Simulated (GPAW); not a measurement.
Computed results, one entry a study.

### A GW chain in GPAW: TlSe (GaSe-type monolayer)

The cell holds 4 atoms: 2 Tl and 2 Se. Its edges and angles: a = 4.047 Å, b = 4.047 Å, c = 16.100 Å, α = 90.0°, β = 90.0°, γ = 120.0°. Vacuum lies along c.

```
Tl Se
1.0
     4.04675    0.00000    0.00000
    -2.02338    3.50459    0.00000
     0.00000    0.00000   16.10000
Tl Se
2 2
Cartesian
  0.0000 2.3364 9.4386
  0.0000 2.3364 6.6614
  2.0234 1.1682 10.7440
  2.0234 1.1682 5.3560
```

| Quantity | Value |
| --- | --- |
| method | DFT, LDA, plane waves, PAW (and 1 further level or step) |
| program | GPAW 26.7.0 |
| settings of one run | cutoff 550 eV, GPAW PAW setups 1.2.1 data release, 9×9×1 k-mesh |
| cost | 4 runs, 5.6 min in all on 8 MPI ranks of Arm Neoverse N1, shared host (the runs of this entry) |
| notes | Values taken over the cell’s volume include its vacuum. The start is a generated structure, not a measured one. Limits: no spin-orbit coupling. Bands and cutoff are finite, so the gap is not at the basis limit. The miss can reach some tenths of an eV and take either sign; the mesh is an error of its own. Mesh or cutoff lie under what a gap needs, so these runs test behaviour and cost; their gaps are not to be quoted. |
| LDA gap | 0.87 eV, indirect |
| G0W0 gap on the mesh | 1.91 eV |
| GW settings | 6×6×1 mesh, 111 bands, screening to 36 eV, full frequency, Hilbert transform |
| known limits | not at the basis limit; no spin-orbit coupling |

G0W0 moves the gap on the mesh from 0.88 eV to 1.91 eV (+1.03 eV), with Z of 0.72 and 0.74 at the edges. Only 2 of the mesh's irreducible points were corrected, so a valley elsewhere could overtake.

[Paths, hosts, dates, memory and timing lines, banners, echoed tables and standing remarks are left out of the program output.]

[Logs are printed without paths, hosts, clocks, repeated set-up lines and the standing remarks that a program may print on its own settings, such as how far it seeks lower states.]

[Runs of the session that timed out or met a known fault of the program may be left out.]

[Hosts, paths, dates, database ids (printed as entryN), source tags and the programs' standing remarks are cut or masked in the printed files.]
